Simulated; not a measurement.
# Band gap of AlGaP2 (zincblende [001] superlattice) from density functionals to GW, part 2 of 2

What gap does each level of theory give for AlGaP2 (zincblende [001] superlattice), and in what time?

Density functionals, hybrids and G0W0, plane waves, PAW. Known limits of the many-body steps: finite bands, screening cutoff and k mesh; no spin-orbit coupling in G0W0; d shells not analysed.

So far. Step 3 (LDA+SOC on the 6×6×2 mesh): Over mesh and listed points the gap is 1.124 eV, from k = Γ to k = (0.000, 0.000, 0.500), and equal within 1 meV to the least direct gap at k = Γ. LDA+SOC against LDA: 1.124 − 1.151 = −0.027 eV, with the same mesh, set of files (read in its fully relativistic form for the spin-orbit run) and cutoff, and both edges at the same k points.

### 5. G0W0@LDA, 4×4×1 mesh, 1420 empty bands, screening to 120 eV

G0W0 replaces the xc potential by a self-energy built once from the orbitals of the start. Levels are corrected in the window of bands that the input names, at points of the mesh.

This step: G0W0 on LDA, plane waves, PAW.

input.yaml

```yaml
crystal:
  lattice:
    - [3.8299841235, 0.0, 0.0]
    - [0.0, 3.8299841235, 0.0]
    - [0.0, 0.0, 32.4397634026]
  atoms:
    - { symbol: Ga, position: [0.0, 0.0, 0.0224343853] }
    - { symbol: P, position: [0.5, 0.0, 0.0637954948] }
    - { symbol: Ga, position: [0.5, 0.5, 0.1051226215] }
    - { symbol: P, position: [0.0, 0.5, 0.1464623437] }
    - { symbol: Ga, position: [0.0, 0.0, 0.1878039004] }
    - { symbol: P, position: [0.5, 0.0, 0.2291456451] }
    - { symbol: Ga, position: [0.5, 0.5, 0.2704873897] }
    - { symbol: P, position: [0.0, 0.5, 0.3118289465] }
    - { symbol: Ga, position: [0.0, 0.0, 0.3531686687] }
    - { symbol: P, position: [0.5, 0.0, 0.3944957954] }
    - { symbol: Ga, position: [0.5, 0.5, 0.4358569048] }
    - { symbol: P, position: [0.0, 0.5, 0.4773690039] }
    - { symbol: Al, position: [0.0, 0.0, 0.5191990442] }
    - { symbol: P, position: [0.5, 0.0, 0.5611632729] }
    - { symbol: Al, position: [0.5, 0.5, 0.6031584752] }
    - { symbol: P, position: [0.0, 0.5, 0.6451568191] }
    - { symbol: Al, position: [0.0, 0.0, 0.6871513693] }
    - { symbol: P, position: [0.5, 0.0, 0.7291456451] }
    - { symbol: Al, position: [0.5, 0.5, 0.7711399209] }
    - { symbol: P, position: [0.0, 0.5, 0.8131344711] }
    - { symbol: Al, position: [0.0, 0.0, 0.855132815] }
    - { symbol: P, position: [0.5, 0.0, 0.8971280172] }
    - { symbol: Al, position: [0.5, 0.5, 0.9390922459] }
    - { symbol: P, position: [0.0, 0.5, 0.9809222863] }
kpoints:
  mp_grid: { grid: [4, 4, 1] }
hamiltonian:
  xc: lda
scf:
  occupations: { method: fixed }
gw:
  n_empty_bands: 1420
  ecut_chi: 120.0
  qp_bands: [v4, c4]
  qp_kpoints: band_edges
  screening: { model: contour_deformation }
```

On the command line:

```sh
> dft run input.yaml --threads 3 --pin off --max-ram 92160MiB --backend cuda --events-out ev --progress --plain --runs-dir out --devices 1 --max-vram 13GiB  # rebuilt from the run's record
```

Numbers of over 12 decimals in the logs are rounded to 6 here.

The log of the run:

```text
GPUs: using 1 of 1 available (devices: 1).
[...]
GPU FFT provider: cuFFT
GPU libraries: cuBLAS 13.8.2, cuFFT 12.4.0, cuSOLVER 12.3.4
Crystal: 24 atoms, lattice volume = 475.852 Å³
Basis set: ecut = 420 eV, 9269 PW (Γ)
Bands: 102, of which v1, the nominal top of the filled ones, is band 78 counted from 1 (77 counted from 0)
Symmetry: 8 space group operations
[...]
k-points: 6 of 16
[...]
0    82      7.9066    -6.6660    -3.9601   -10.9739  0.7862     8.2557     8.2544  root
[...]
5    79      7.4185    -5.7950    -3.7069    -9.7670  0.7906     7.6843     7.6837  root
     5    80      7.4490    -5.8536    -3.7081    -9.8256  0.7906     7.7136     7.7129  root
     5    81      8.0122    -6.2413    -3.8253   -10.3346  0.7866     8.2809     8.2802  root
     5    82      8.0643    -6.3658    -3.8316   -10.4648  0.7871     8.3324     8.3316  root
[key lines of the parts left out:]
SCF converged after 8 iterations
Free energy (F): -34042.331720 eV
Fermi energy:    6.239318 eV
```

Elapsed: 1.9 min, on 1 × NVIDIA H100 80GB HBM3 (shared by 6 runs) with 3 threads of AMD EPYC 7R13 (Zen 3), shared host; peak memory 5 GiB; 3 min of CPU time.

Numbers from this step:

```yaml
bands_summed: 1498
rpa_eps_infinity_on_this_mesh_eigenvalues: 9.133, 11.63, 11.63
plane_waves_in_the_screening_matrix: 1445
g0w0_gap_over_the_corrected_points: 1.815 eV
k_of_the_valence_top: 0, 0, 0
k_of_the_conduction_bottom: 0, 0, 0
starting_gap_on_the_mesh: 1.130 eV
z_at_the_valence_top: 0.7659
z_at_the_conduction_bottom: 0.7881
least_direct_g0w0_gap_over_the_corrected_points: 1.815 eV
```

Over 4 of 6 irreducible mesh points the G0W0 gap is 1.815 eV, direct, at k = Γ. The LDA gap of this run on the mesh is 1.130 eV. The two states that bound the G0W0 gap lie that far apart at the start, so the correction of the gap is 1.815 − 1.130 = +0.685 eV.

### 6. The ladder

Each gap is the least one over the points named; times are wall times on shared hosts, not benchmarks. A G0W0 time includes the run's own self-consistent start. Runs with listed points see these and the mesh alone, so an edge that moves elsewhere is missed. Rows marked * are further runs, not shown as steps, whose inputs differ from the G0W0 step on the same start in the columns given; solver thresholds can differ too.

```
    level   mesh       files, cutoff  bands summed, screening                          points  gap (eV)  valence top      conduction bottom  least direct gap (eV)     time
      LDA  6×6×2  soft_2 PAW, 420 eV                        -                   mesh and path     1.151            Γ  (0.000, 0.000, 0.500)                  1.152     18 s
  LDA+SOC  6×6×2  soft_2 PAW, 420 eV                        -          mesh and listed points     1.124            Γ  (0.000, 0.000, 0.500)                  1.125     14 s
    HSE06  4×4×1  soft_2 PAW, 420 eV                        -          mesh and listed points     1.955            Γ  (0.000, 0.000, 0.500)                  1.956     75 s
G0W0@LDA*  4×4×1  soft_2 PAW, 420 eV               437, 48 eV  4 of 6 irreducible mesh points     1.574            Γ                      Γ                  1.574     25 s
 G0W0@LDA  4×4×1  soft_2 PAW, 420 eV             1498, 120 eV  4 of 6 irreducible mesh points     1.815            Γ                      Γ                  1.815  1.9 min
```

### 7. Results

```yaml
lda_over_mesh_and_path: 1.151 eV
lda_soc_over_mesh_and_listed_points: 1.124 eV
hse06_over_mesh_and_listed_points: 1.955 eV
g0w0_lda_1498_bands_4x4x1_over_4_of_6_irreducible_mesh_points: 1.815 eV
known_limits: finite bands, screening cutoff and k mesh; no spin-orbit coupling in G0W0; d shells not analysed
```

In words: The rows run from 1.124 eV (LDA+SOC) to 1.955 eV (HSE06). They differ in mesh, bands and screening cutoff of G0W0 and the points over which the gap was sought as well as in level, so only pairs that share these are like for like. LDA+SOC against LDA: 1.124 − 1.151 = −0.027 eV, with the same mesh, set of files (read in its fully relativistic form for the spin-orbit run) and cutoff, and both edges at the same k points. The spin-orbit run sees mesh and listed points alone, so its gap is an upper bound: the coupling can move an edge off these points, the more so as this crystal has no centre of inversion, and the change over the zone, its sign included where it is small, is not known. G0W0@LDA (1498 bands, 4×4×1) moves the gap of its own start on the mesh by 1.815 − 1.130 = +0.685 eV, between the same two levels. Over mesh and path, LDA puts the conduction bottom at k = (0.000, 0.000, 0.500), which is no corrected point. The start's gap on the mesh of the G0W0 run, 1.130 eV, is no wider than the 1.151 eV found there (the runs differ in mesh (6×6×2 and 4×4×1)), so it is not shown that this mesh misses an edge. Levels at other points were not corrected, so a lower G0W0 gap elsewhere in the zone is not ruled out. What spin-orbit coupling does to the G0W0 levels was not computed, so no sum with the G0W0 gap is formed. For G0W0@LDA: from 437 bands and 48 eV to 1498 bands and 120 eV the gap moves by 1.815 − 1.574 = +0.241 eV; bands and screening cutoff rise together, so their parts are not told apart. Two runs can't test a law of convergence, so the limit is not known. The G0W0 runs are scalar-relativistic. One-shot GW is known to converge slowly in bands for compounds with shallow d shells. The cell holds Ga; the filling of the d shell and its place against the gap were not analysed here. No pair of G0W0 runs that differ in the mesh alone is shown (4×4×1 is a supercell whose nearest images lie 15 Å apart), so the error from the mesh is not known here. G0W0 is shown with one set of atomic data (soft_2 PAW), so the error from the files is not known here.

[Paths, hosts, dates, memory and timing lines, banners, echoed tables and standing remarks are left out of the program output.]

[Logs are printed without paths, hosts, clocks, repeated set-up lines and the standing remarks that a program may print on its own settings, such as how far it seeks lower states.]

[Runs of the session that timed out or met a known fault of the program may be left out.]

[Cells called generated may have been cut or substituted from an entry of the Crystallography Open Database or the Materials Project.]

[Hosts, paths, dates, database ids (printed as entryN), source tags and the programs' standing remarks are cut or masked in the printed files.]

[Where an RPA ε∞ is given, it is that of the G0W0 mesh and is not shown converged in it. Names of k-points follow the symmetry that the program found, which can be lower than the space group named. Band edges on a path are those of the sampled points; other points can move an edge, and change direct to indirect where valleys lie close.]

[Hybrid gaps are those of their k-mesh and are not shown converged in it.]
